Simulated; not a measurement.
# GaAs wire along [111], 24 atoms a period, H-terminated: bands under strain

Wanted: the relaxed geometry and the bands of the GaAs wire along [111], 24 atoms a period, H-terminated.

Program: an electronic-structure code. Level of theory: DFT PBE, plane waves, PAW; relaxation of a wire's period, in the first sound run; inputs show where later runs differ. Results are calculated unless marked as measured.

## (1) The starting structure

The cell holds 50 atoms: 12 Ga, 12 As and 26 H. Cell: a = 15.479 Å, b = 16.793 Å, c = 9.959 Å, α = 90.0°, β = 90.0°, γ = 90.0°. Vacuum lies along a and b. The structure's axis is c.

## (2) Relaxation of atoms and period

Band widths follow the bond lengths, so the wire is relaxed first. The atoms and the third cell vector are free; the box across stays fixed as vacuum. A Fermi-Dirac smearing is set since the result may be a metal. The pressure printed is a third of the stress's trace over the whole box, vacuum included; only the stress along the axis is relaxed.

input.yaml

```yaml
crystal:
  lattice:
    - [15.479, 0.0, 0.0]
    - [0.0, 16.793, 0.0]
    - [0.0, 0.0, 9.9592921435]
  atoms:
    - { symbol: Ga, position: [0.302995323, 0.640636424, 0.0] }
    - { symbol: Ga, position: [0.434330163, 0.430957301, 0.0] }
    - { symbol: Ga, position: [0.565665004, 0.640636424, 0.0] }
    - { symbol: As, position: [0.302995323, 0.640636424, 0.25] }
    - { symbol: As, position: [0.434330163, 0.430957301, 0.25] }
    - { symbol: As, position: [0.565665004, 0.640636424, 0.25] }
    - { symbol: As, position: [0.696999844, 0.430957301, 0.25] }
    - { symbol: H, position: [0.565665004, 0.272358354, 0.280451396] }
    - { symbol: H, position: [0.780342734, 0.615096336, 0.280451396] }
    - { symbol: H, position: [0.221234892, 0.597125615, 0.30187785] }
    - { symbol: H, position: [0.302995323, 0.727658041, 0.30187785] }
    - { symbol: H, position: [0.352569733, 0.387446493, 0.30187785] }
    - { symbol: H, position: [0.565665004, 0.727658041, 0.30187785] }
    - { symbol: H, position: [0.778760274, 0.387446493, 0.30187785] }
    - { symbol: Ga, position: [0.434330163, 0.570743383, 0.333333333] }
    - { symbol: Ga, position: [0.565665004, 0.36106426, 0.333333333] }
    - { symbol: Ga, position: [0.696999844, 0.570743383, 0.333333333] }
    - { symbol: As, position: [0.434330163, 0.570743383, 0.583333333] }
    - { symbol: As, position: [0.565665004, 0.36106426, 0.583333333] }
    - { symbol: As, position: [0.696999844, 0.570743383, 0.583333333] }
    - { symbol: H, position: [0.219652432, 0.545203295, 0.613784729] }
    - { symbol: H, position: [0.302995323, 0.412144435, 0.613784729] }
    - { symbol: H, position: [0.350987273, 0.335524172, 0.613784729] }
    - { symbol: H, position: [0.350987273, 0.754882418, 0.613784729] }
    - { symbol: H, position: [0.434330163, 0.202465313, 0.613784729] }
    - { symbol: H, position: [0.517673053, 0.754882418, 0.613784729] }
    - { symbol: H, position: [0.613656954, 0.754882418, 0.613784729] }
    - { symbol: H, position: [0.780342734, 0.754882418, 0.613784729] }
    - { symbol: H, position: [0.647425434, 0.317553452, 0.635211184] }
    - { symbol: H, position: [0.778760274, 0.527232574, 0.635211184] }
    - { symbol: Ga, position: [0.302995323, 0.500850342, 0.666666667] }
    - { symbol: Ga, position: [0.434330163, 0.291171219, 0.666666667] }
    - { symbol: Ga, position: [0.434330163, 0.710529464, 0.666666667] }
    - { symbol: Ga, position: [0.565665004, 0.500850342, 0.666666667] }
    - { symbol: Ga, position: [0.696999844, 0.710529464, 0.666666667] }
    - { symbol: As, position: [0.302995323, 0.500850342, 0.916666667] }
    - { symbol: As, position: [0.434330163, 0.291171219, 0.916666667] }
    - { symbol: As, position: [0.434330163, 0.710529464, 0.916666667] }
    - { symbol: As, position: [0.565665004, 0.500850342, 0.916666667] }
    - { symbol: As, position: [0.696999844, 0.710529464, 0.916666667] }
    - { symbol: H, position: [0.219652432, 0.684989377, 0.947118062] }
    - { symbol: H, position: [0.696999844, 0.342251395, 0.947118062] }
    - { symbol: H, position: [0.780342734, 0.475310254, 0.947118062] }
    - { symbol: H, position: [0.221234892, 0.457339533, 0.968544517] }
    - { symbol: H, position: [0.352569733, 0.247660411, 0.968544517] }
    - { symbol: H, position: [0.434330163, 0.797551081, 0.968544517] }
    - { symbol: H, position: [0.516090593, 0.247660411, 0.968544517] }
    - { symbol: H, position: [0.696999844, 0.797551081, 0.968544517] }
    - { symbol: H, position: [0.778760274, 0.667018656, 0.968544517] }
    - { symbol: Ga, position: [0.696999844, 0.430957301, 0.0] }
kpoints:
  mp_grid: { grid: [1, 1, 9] }
scf:
  occupations: { method: fermi_dirac, width: 0.05 }
hamiltonian:
  xc: pbe
relax:
  cell: { fix: [a, b, alpha, beta, gamma] }
  max_steps: 45
  f_tol: 0.03
```

The run is started by

```sh
$ dft run input.yaml --threads 8 --pin off --max-ram 16384MiB --backend cpu --events-out ev --progress --plain --runs-dir out
```

Numbers of over 12 decimals in the logs are rounded to 6 here.

The program printed:

```text
Engine: dft, x86_64-unknown-linux-gnu
Pseudopotentials: kind: paw
Pseudopotential: Ga, paw, valence charge 13, recommended cutoff 420 eV (normal), Ga.paw
Pseudopotential: As, paw, valence charge 15, recommended cutoff 420 eV (normal), As.paw
Pseudopotential: H, paw, valence charge 1, recommended cutoff 420 eV (normal), H.paw
Functional definition: PBE
  parameter kappa = 0.804
  parameter beta = 0.066725
  exchange = pbe_x(kappa = kappa, mu = beta*pi^2/3)
  correlation = pbe_c(beta = beta)
Crystal: 50 atoms, lattice volume = 2588.807 Å³
Basis set: ecut = 420 eV, 50627 PW (Γ), exchange–correlation on 216×240×144 points (8 copies of the dense FFT grid, shifted against one another)
Bands: 231, of which v1, the nominal top of the filled ones, is band 181 counted from 1 (180 counted from 0)
Symmetry: 1 space group operations
Space group: P1 (ITA 1), of the structure as read, at distance tolerance 1.4e-4 Å
k-points: 5 of 9 (time reversal used)
Non-local potential: Ga, projectors of the file, l = 0: 2, l = 1: 2, l = 2: 3, l = 3: 1
Non-local potential: As, projectors of the file, l = 0: 2, l = 1: 2, l = 2: 3, l = 3: 1
Non-local potential: H, projectors of the file, l = 0: 2, l = 1: 1
PAW form: soft (Blöchl's): semilocal exchange-correlation on the pseudo side does not see the compensation charge
PAW one-centre angular grid: Ga, 590 points (default); XC on 64 Gauss nodes
PAW one-centre angular grid: As, 590 points (default); XC on 64 Gauss nodes
PAW one-centre angular grid: H, 110 points (default); XC on 64 Gauss nodes
Initial density: superposition of atomic densities (neutral atoms: chi_scale 0, normalization atom), corrected by the library's trained network
Initial wavefunctions: pseudopotential atomic-orbital guess
Functional: x = pbe(κ = 0.804, μ = 0.219515), c = pbe(β = 0.066725)
SCF iter   1: F=—  HF=-104080.256523 eV  |F-HF|=—  |Δ(HF+E_count)|=         —  Δρ=2.67e-3  dr2=6.35e-1  ethr=1.77e-3  ⟨swp⟩=6.2  Hψ=4613  notcnv=0  defer=102
preconditioner: auto → Resta (q_TF=auto, 1.966 Å⁻¹)  ε∞=1.7  [insulator: Δε(μ)=2.563 eV  Ē_g=13.720 eV  σ=0.050 eV  W_gap=1.00  n_scr=320 (ndim 8)  ℏωp=11.4 eV  f_vac=0.661  D(μ)=0.00/eV (n_scr^D=0)  ε∞_Penn≈1.7  vacuum switching on, ρ_ref=1.4e-2 e/Å³]
SCF iter   2: F=—  HF=-104080.059285 eV  |F-HF|=—  |Δ(HF+E_count)|=   1.97e-1  Δρ=9.49e-4  dr2=6.01e-2  ethr=1.75e-4  ⟨swp⟩=3.0  Hψ=1584  notcnv=0  defer=219
SCF iter   3: F=—  HF=-104080.053800 eV  |F-HF|=—  |Δ(HF+E_count)|=   5.49e-3  Δρ=4.58e-4  dr2=1.02e-2  ethr=1.66e-5  ⟨swp⟩=2.0  Hψ=1382  notcnv=0  defer=219
SCF iter   4: F=—  HF=-104080.055170 eV  |F-HF|=—  |Δ(HF+E_count)|=   1.37e-3  Δρ=2.01e-4  dr2=1.44e-3  ethr=2.83e-6  ⟨swp⟩=2.0  Hψ=1311  notcnv=0  defer=219
SCF iter   5: F=—  HF=-104080.055889 eV  |F-HF|=—  |Δ(HF+E_count)|=   7.19e-4  Δρ=6.36e-5  dr2=2.05e-4  ethr=3.98e-7  ⟨swp⟩=2.0  Hψ=1541  notcnv=0  defer=219
SCF iter   6: F=—  HF=-104080.055896 eV  |F-HF|=—  |Δ(HF+E_count)|=   6.89e-6  Δρ=2.12e-5  dr2=1.36e-5  ethr=5.66e-8  ⟨swp⟩=2.0  Hψ=1661  notcnv=0  defer=219
SCF iter   7: F=—  HF=-104080.056135 eV  |F-HF|=—  |Δ(HF+E_count)|=   2.39e-4  Δρ=7.27e-6  dr2=1.66e-6  ethr=3.75e-9  ⟨swp⟩=2.0  Hψ=2060  notcnv=0  defer=219
SCF iter   8: F=—  HF=-104080.056137 eV  |F-HF|=—  |Δ(HF+E_count)|=   1.95e-6  Δρ=2.88e-6  dr2=2.53e-7  ethr=4.60e-10  ⟨swp⟩=2.0  Hψ=1541  notcnv=0  defer=219
SCF iter   9: F=-104080.056137 eV  HF=-104080.056137 eV  |F-HF|=7.10e-9  |Δ(HF+E_count)|=   3.07e-7  Δρ=8.87e-7  dr2=2.64e-8  ethr=2.76e-11  ⟨swp⟩=4.0  Hψ=3590  notcnv=0
SCF 1 converged in 9 iterations: F = -104080.056137 eV  dr2 = 2.64e-8
  greatest PAW one-centre occupation: 0.999 electrons in one spin orbital (limit 2), on the As atom at site 39 (counted from 0), in its partial waves of l = 2
relax step   1: F+E_penalty+E_count = -104080.05613698 eV  Δ(F+E_penalty+E_count) = +0.000e0 eV  max|allowed force component| = 8.730e-1 eV/Å  Δτ_max = 0.0000 Å  P = -0.212 GPa  Ω = 2588.807 Å³  fix = [a, b, alpha, beta, gamma]  reactions: a -0.281, b -0.358 GPa; alpha -0.002, beta +0.004, gamma +0.070 GPa/rad  (9 SCF iters, dr2 threshold 1.00e-7 eV, accepted)
Crystal: 50 atoms, lattice volume = 2590.143 Å³
Basis set: ecut = 420 eV, 50655 PW (Γ), exchange–correlation on 216×240×144 points (8 copies of the dense FFT grid, shifted against one another)
Initial density: handed on by an earlier stage of this run
Initial wavefunctions: those handed on with the density
iter 1 solved again at ethr=2.64e-4 eV; its pass at ethr=3.10e-3 eV (dr2=9.55e-1 eV) is discarded
SCF iter   1: F=—  HF=-104081.951171 eV  |F-HF|=—  |Δ(HF+E_count)|=         —  Δρ=7.18e-3  dr2=9.67e-1  ethr=2.64e-4  ⟨swp⟩=6.8  Hψ=4822  notcnv=0
preconditioner: auto → Resta (q_TF=auto, 1.965 Å⁻¹)  ε∞=1.7  [insulator: Δε(μ)=2.568 eV  Ē_g=13.735 eV  σ=0.050 eV  W_gap=1.00  n_scr=320 (ndim 8)  ℏωp=11.4 eV  f_vac=0.662  D(μ)=0.00/eV (n_scr^D=0)  ε∞_Penn≈1.7  vacuum switching on, ρ_ref=1.4e-2 e/Å³]
SCF iter   2: F=—  HF=-104081.739064 eV  |F-HF|=—  |Δ(HF+E_count)|=   2.12e-1  Δρ=3.45e-3  dr2=1.67e-1  ethr=2.64e-4  ⟨swp⟩=4.4  Hψ=1911  notcnv=0  defer=43
SCF iter   3: F=—  HF=-104081.726678 eV  |F-HF|=—  |Δ(HF+E_count)|=   1.24e-2  Δρ=9.49e-4  dr2=5.04e-2  ethr=4.63e-5  ⟨swp⟩=3.0  Hψ=1741  notcnv=0  defer=216
SCF iter   4: F=—  HF=-104081.716223 eV  |F-HF|=—  |Δ(HF+E_count)|=   1.05e-2  Δρ=2.74e-4  dr2=1.82e-3  ethr=1.39e-5  ⟨swp⟩=2.0  Hψ=1403  notcnv=0  defer=216
SCF iter   5: F=—  HF=-104081.716569 eV  |F-HF|=—  |Δ(HF+E_count)|=   3.46e-4  Δρ=6.84e-5  dr2=1.98e-4  ethr=5.02e-7  ⟨swp⟩=2.0  Hψ=1760  notcnv=0  defer=216
SCF iter   6: F=—  HF=-104081.716557 eV  |F-HF|=—  |Δ(HF+E_count)|=   1.18e-5  Δρ=2.34e-5  dr2=1.82e-5  ethr=5.47e-8  ⟨swp⟩=2.0  Hψ=1544  notcnv=0  defer=216
SCF iter   7: F=-104081.716562 eV  HF=-104081.716562 eV  |F-HF|=4.76e-7  |Δ(HF+E_count)|=   4.70e-6  Δρ=8.30e-6  dr2=1.88e-6  ethr=1.38e-9  ⟨swp⟩=4.0  Hψ=3560  notcnv=0
SCF 2 converged in 7 iterations: F = -104081.716562 eV  dr2 = 1.88e-6
relax step   2: F+E_penalty+E_count = -104081.71656200 eV  Δ(F+E_penalty+E_count) = -1.660e0 eV  max|allowed force component| = 3.823e-1 eV/Å  Δτ_max = 0.1950 Å  P = -0.090 GPa  Ω = 2590.143 Å³  energy of the carried Pulay correction = -2.194e-4 eV  fix = [a, b, alpha, beta, gamma]  reactions: a -0.073, b -0.127 GPa; alpha -0.002, beta +0.003, gamma +0.049 GPa/rad  (7 SCF iters, dr2 threshold 5.00e-6 eV, accepted)
Crystal: 50 atoms, lattice volume = 2586.369 Å³
Basis set: ecut = 420 eV, 50571 PW (Γ), exchange–correlation on 216×240×144 points (8 copies of the dense FFT grid, shifted against one another)
[...]
SCF converged after 5 iterations
Free energy (F): -104082.465224 eV
Harris-Foulkes:  -104082.465224 eV  (|F-HF|=5.82e-11)
Internal energy: -104082.465224 eV  (E = F + TS)
E sigma→0 (E₀):  -104082.465224 eV
Fermi energy:    -1.278800 eV
--- Per-component energies (eV) ---
  E_band       = -7262.400900
  E_kinetic    = 2953.301857
  E_local      = -182388.114726  (includes V_loc(G=0)·N_el)
  E_nonlocal   = -2910.746330
  E_hartree    = 89589.456478
  E_xc         = -1996.336756
  E_vxc        = -1925.156505  (∫ρ·V_xc dr)
  E_paw        = -45904.426845  (= ΣΔE_a)
  E_vpaw       = -2170.567227  (= ΣTr[D̂ρ^β])
  E_aug_tail   = -0.031813  (compensation charges beyond the density's cutoff)
  E_ewald      = 36574.432911
  E_smearing   = -0.000000  (= −TS)
  E_closure    = 0.000000  (closes the sum)
  Σ components = -104082.465224   (vs F -104082.465224, Δ=0.00e0)
--- Forces (eV/Å), atoms counted from 1 ---
  atom   1  Ga    -0.00582489     0.00343324     0.00648024
  atom   2  Ga     0.00287350     0.00263134     0.00224107
  atom   3  Ga    -0.00075684    -0.00363193     0.00216411
  atom   4  As     0.00324671    -0.00183807    -0.00372455
  atom   5  As    -0.00533669     0.00217786    -0.00127295
  atom   6  As    -0.00453430     0.00348408    -0.00114087
  atom   7  As     0.00354868    -0.00208590     0.00343936
  atom   8  H      0.00100313    -0.00097188    -0.00004634
  atom   9  H      0.00125046    -0.00053919     0.00004844
  atom  10  H      0.00168318     0.00054322    -0.00047530
  atom  11  H      0.00042713    -0.00169385    -0.00046707
  atom  12  H     -0.00006621    -0.00139489    -0.00044204
  atom  13  H      0.00122688     0.00076568    -0.00045686
  atom  14  H      0.00229267    -0.00135024    -0.00077162
  atom  15  Ga     0.00026049    -0.00015794    -0.00400202
  atom  16  Ga     0.00142890     0.00081391     0.00173246
  atom  17  Ga     0.00020154    -0.00160988     0.00178765
  atom  18  As    -0.00058623     0.00032240     0.00219511
  atom  19  As    -0.00604555     0.00631254    -0.00628529
  atom  20  As    -0.00821405     0.00180912    -0.00623656
  atom  21  H     -0.00884642     0.00481236    -0.00303403
  atom  22  H      0.00088056    -0.01145128    -0.00201971
  atom  23  H      0.00452401    -0.00173549     0.00080114
  atom  24  H     -0.00847585     0.00525357    -0.00295425
  atom  25  H     -0.01214588     0.01313315    -0.00152794
  atom  26  H      0.01006621     0.00493895    -0.00204462
  atom  27  H      0.00376804    -0.00298252     0.00074324
  atom  28  H     -0.01782381     0.00389121    -0.00153760
  atom  29  H      0.00930728    -0.00478733     0.00366163
  atom  30  H      0.00854693    -0.00551566     0.00356545
  atom  31  Ga     0.00917866     0.01120699     0.00598647
  atom  32  Ga     0.00752016    -0.01766381    -0.00254685
  atom  33  Ga    -0.00488872    -0.01342889     0.00609980
  atom  34  Ga    -0.00486383     0.00290051    -0.00063855
  atom  35  Ga     0.01927941     0.00218434    -0.00243955
  atom  36  As     0.00193134    -0.00188324    -0.00091973
  atom  37  As    -0.00670300    -0.01589823     0.01939894
  atom  38  As     0.00268409    -0.00067000    -0.00106558
  atom  39  As    -0.00104003     0.00042201     0.00057810
  atom  40  As     0.01028350     0.01318688     0.01886461
  atom  41  H      0.00168662    -0.00091762     0.00046949
  atom  42  H     -0.00037934    -0.00047788    -0.00014220
  atom  43  H      0.00022727     0.00049837    -0.00010998
  atom  44  H     -0.00089921    -0.00057314     0.00051105
  atom  45  H      0.01508574     0.01057635    -0.00689269
  atom  46  H      0.00012096     0.00105881     0.00055064
  atom  47  H     -0.01213677     0.00552847    -0.01120029
  atom  48  H     -0.00148053    -0.01779916    -0.00666183
  atom  49  H     -0.01061362     0.00752956    -0.01096386
  atom  50  Ga    -0.00286998     0.00164201     0.00070245
  max |Σ_I F_I| component: 2.34e-6 eV/Å
--- Stress (GPa, compression-positive) ---
       -0.001565       0.000209      -0.001254
        0.000209       0.000543       0.000903
       -0.001254       0.000903      -0.002828
  P = ⅓ Tr σ = -0.0013 GPa (-0.013 kbar)
--- Relaxed structure (16 steps of the walk, 15 accepted, 1 SCFs on fresh bases) ---
  F+E_penalty+E_count = -104082.46522428 eV   max|allowed force component| = 1.940e-2 eV/Å   (the final SCF, on the basis selected at the relaxed cell)
  cell:  # Å, volume = 2581.9837 Å³
    - [15.479, 0, 0]
    - [0, 16.793, 0]
    - [0, 0, 9.933043]
  atoms:
    - { symbol: Ga, position: [0.288634, 0.648569, -0.014793] }
    - { symbol: Ga, position: [0.427107, 0.440941, -0.00239587] }
    - { symbol: Ga, position: [0.553086, 0.641473, -0.00241451] }
    - { symbol: As, position: [0.304710, 0.639943, 0.237087] }
    - { symbol: As, position: [0.435779, 0.437658, 0.247775] }
    - { symbol: As, position: [0.560361, 0.636069, 0.247774] }
    - { symbol: As, position: [0.681929, 0.438708, 0.239582] }
    - { symbol: H, position: [0.558203, 0.271134, 0.278313] }
    - { symbol: H, position: [0.777999, 0.620978, 0.278182] }
    - { symbol: H, position: [0.222850, 0.605418, 0.298076] }
    - { symbol: H, position: [0.296392, 0.722565, 0.298082] }
    - { symbol: H, position: [0.353609, 0.397197, 0.296989] }
    - { symbol: H, position: [0.557553, 0.721867, 0.297140] }
    - { symbol: H, position: [0.761177, 0.396405, 0.295872] }
    - { symbol: Ga, position: [0.430637, 0.572834, 0.348344] }
    - { symbol: Ga, position: [0.562137, 0.358574, 0.333083] }
    - { symbol: Ga, position: [0.697658, 0.574389, 0.333077] }
    - { symbol: As, position: [0.420352, 0.578241, 0.592833] }
    - { symbol: As, position: [0.555271, 0.368451, 0.581970] }
    - { symbol: As, position: [0.684947, 0.575175, 0.581952] }
    - { symbol: H, position: [0.205925, 0.547367, 0.606760] }
    - { symbol: H, position: [0.303891, 0.409648, 0.613364] }
    - { symbol: H, position: [0.375906, 0.258236, 0.598970] }
    - { symbol: H, position: [0.341727, 0.764629, 0.607348] }
    - { symbol: H, position: [0.525316, 0.181503, 0.688063] }
    - { symbol: H, position: [0.520169, 0.755697, 0.612673] }
    - { symbol: H, position: [0.698138, 0.773438, 0.598674] }
    - { symbol: H, position: [0.845497, 0.692948, 0.687002] }
    - { symbol: H, position: [0.647166, 0.344773, 0.619216] }
    - { symbol: H, position: [0.753102, 0.513673, 0.619454] }
    - { symbol: Ga, position: [0.287637, 0.498998, 0.649843] }
    - { symbol: Ga, position: [0.465408, 0.255516, 0.670508] }
    - { symbol: Ga, position: [0.428299, 0.723827, 0.649840] }
    - { symbol: Ga, position: [0.551517, 0.508396, 0.666653] }
    - { symbol: Ga, position: [0.745970, 0.703611, 0.670025] }
    - { symbol: As, position: [0.299959, 0.509955, 0.903879] }
    - { symbol: As, position: [0.432306, 0.301521, 0.910490] }
    - { symbol: As, position: [0.424689, 0.708537, 0.903895] }
    - { symbol: As, position: [0.560925, 0.503394, 0.916556] }
    - { symbol: As, position: [0.686669, 0.706914, 0.910340] }
    - { symbol: H, position: [0.203896, 0.693846, 0.947875] }
    - { symbol: H, position: [0.684571, 0.341988, 0.943624] }
    - { symbol: H, position: [0.774349, 0.484503, 0.943601] }
    - { symbol: H, position: [0.223385, 0.467592, 0.968674] }
    - { symbol: H, position: [0.350679, 0.261066, 0.961739] }
    - { symbol: H, position: [0.426331, 0.790880, 0.968564] }
    - { symbol: H, position: [0.493988, 0.261560, 1.008495] }
    - { symbol: H, position: [0.683995, 0.792250, 0.961792] }
    - { symbol: H, position: [0.755124, 0.677487, 1.008072] }
    - { symbol: Ga, position: [0.696713, 0.430773, -0.012235] }
```

Elapsed: 6.9 min, on 8 threads of Intel Xeon 6975P-C (Granite Rapids), shared host; peak memory 11 GiB.

Step by step:

```csv
step,energy less that of the first step (eV),largest force component (eV/Å),pressure (GPa),volume (Å³)
1,0.0000,0.8730,-0.21,2588.81
2,-1.6604,0.3823,-0.09,2590.14
3,-2.0523,0.1858,-0.06,2586.37
4,-2.2104,0.1363,-0.05,2584.95
5,-2.2943,0.0765,-0.01,2584.01
6,-2.3431,0.0489,0.01,2581.85
7,-2.3612,0.1479,0.00,2583.18
8,-2.3752,0.2657,-0.05,2582.47
9,-2.3532,0.4101,0.02,2581.41
10,-2.3950,0.0254,0.00,2581.17
11,-2.4014,0.0359,-0.01,2580.99
12,-2.4048,0.0618,-0.03,2581.48
13,-2.4068,0.0575,-0.01,2582.00
14,-2.4091,0.0081,0.00,2581.71
15,-2.4098,0.0366,-0.01,2581.89
16,-2.4102,0.0194,0.00,2581.98
17*,-2.4091,0.0194,0.00,2581.98
```

Relaxation steps marked * repeat the geometry before them on a plane-wave basis chosen anew for their cell, so energy and pressure can jump there. Relaxation step 9 was tried and not accepted.

```
cell as run  before  after  change
      c (Å)   9.959  9.933  -0.3 %
```

The atoms that moved most (Å, along periodic axes as changes of fractional coordinates times the final cell, across vacuum about the mean position):

```csv
atom,dx,dy,dz,length
H25,1.408,-0.352,0.738,1.628
H28,1.009,-1.040,0.727,1.621
H23,0.386,-1.298,-0.147,1.362
H27,1.308,0.312,-0.150,1.353
Ga32,0.481,-0.599,0.038,0.769
Ga35,0.758,-0.116,0.033,0.768
H47,-0.342,0.233,0.397,0.574
H49,-0.366,0.176,0.393,0.565
```

This step gave:

```
cell length along the wire : 9.933 Å
```

The cell's length comes to 9.933 Å with spin left out.

[end of part 1 of 3]

[Logs are printed without paths, hosts, clocks, repeated set-up lines and the standing remarks that a program may print on its own settings, such as how far it seeks lower states.]

[Hosts, paths, dates, database ids (printed as entryN), source tags and the programs' standing remarks are cut or masked in the printed files.]
